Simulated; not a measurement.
```xyz
2
Lattice="9.000 0.000 0.000 0.000 7.500 0.000 0.000 0.000 5.184" Properties=species:S:1:pos:R:3 subject="Stretching the Ge chain started as a zigzag" method="DFT PBE, plane waves, PAW; relaxation at a fixed period (and 2 further levels or steps)" program="unnamed code" settings_of_one_run="stretch 1.3, cutoff 420 eV, 1×1×16 k-mesh, Fermi-Dirac occupations, smearing width 0.05 eV, collinear spin, starting moments 0.3 0.3 μB" cost="20 runs, 7.7 min in all on 4 threads of Arm Neoverse V2, shared host (the runs of this entry)" notes="In doubt: warnings of the run leave room for a lower electronic state (in some of the runs), so energies may not be the lowest and differences between runs may mislead. Values taken over the cell’s volume include its vacuum. The program’s warnings: seeded moment not kept. No search over magnetic orders was made; another may lie lower." relaxed_cell_length="3.987 Å" conductance_at_period_x_0p88="3.38 G₀" conductance_at_period_x_1p0="2.00 G₀" conductance_at_period_x_1p13="2.00 G₀" conductance_at_period_x_1p3="3.00 G₀" absolute_moment_at_period_x_0p88="0.523 μB" absolute_moment_at_period_x_1p0="0 μB" absolute_moment_at_period_x_1p3="0 μB"
Ge    4.500    3.750    0.000
Ge    4.500    3.750    2.592
```

```xyz
1
Lattice="7.500 0.000 0.000 0.000 7.500 0.000 0.000 0.000 2.283" Properties=species:S:1:pos:R:3 subject="linear Ir chain under tension and compression" method="DFT PBE, plane waves, PAW; relaxation of a chain's period (and 2 further levels or steps)" program="unnamed code" settings_of_one_run="cutoff 420 eV, 1×1×31 k-mesh, Fermi-Dirac occupations, smearing width 0.05 eV, collinear spin, starting moments 1 μB" cost="11 runs, 3 min in all on 4 threads of Arm Neoverse V2, shared host (the runs of this entry)" notes="The run is spin-polarised, with a total moment of 0.64 μB a cell (absolute 0.65). Values taken over the cell’s volume include its vacuum. Spin-orbit coupling is left out. Spin-orbit coupling is left out, which matters for the bands of heavy atoms. No search over magnetic orders was made; another may lie lower. For the perfect chain only parallel moments were started; its antiparallel and spiral orders were not tested. The lead’s cell of one atom keeps the chain straight and evenly spaced; a zigzag or dimerised form may lie lower." relaxed_cell_length="2.283 Å" conductance_at_period_x_0p88="5.04 G₀" conductance_at_period_x_1p0="5.00 G₀" conductance_at_period_x_1p13="4.50 G₀" conductance_at_period_x_1p3="2.50 G₀" absolute_moment_at_period_x_0p88="0.371 μB" absolute_moment_at_period_x_1p0="0.666 μB" absolute_moment_at_period_x_1p3="2.41 μB"
Ir    3.750    3.750    0.000
```

[Logs are printed without paths, hosts, clocks, repeated set-up lines and the standing remarks that a program may print on its own settings, such as how far it seeks lower states.]

[Hosts, paths, dates, database ids (printed as entryN), source tags and the programs' standing remarks are cut or masked in the printed files.]
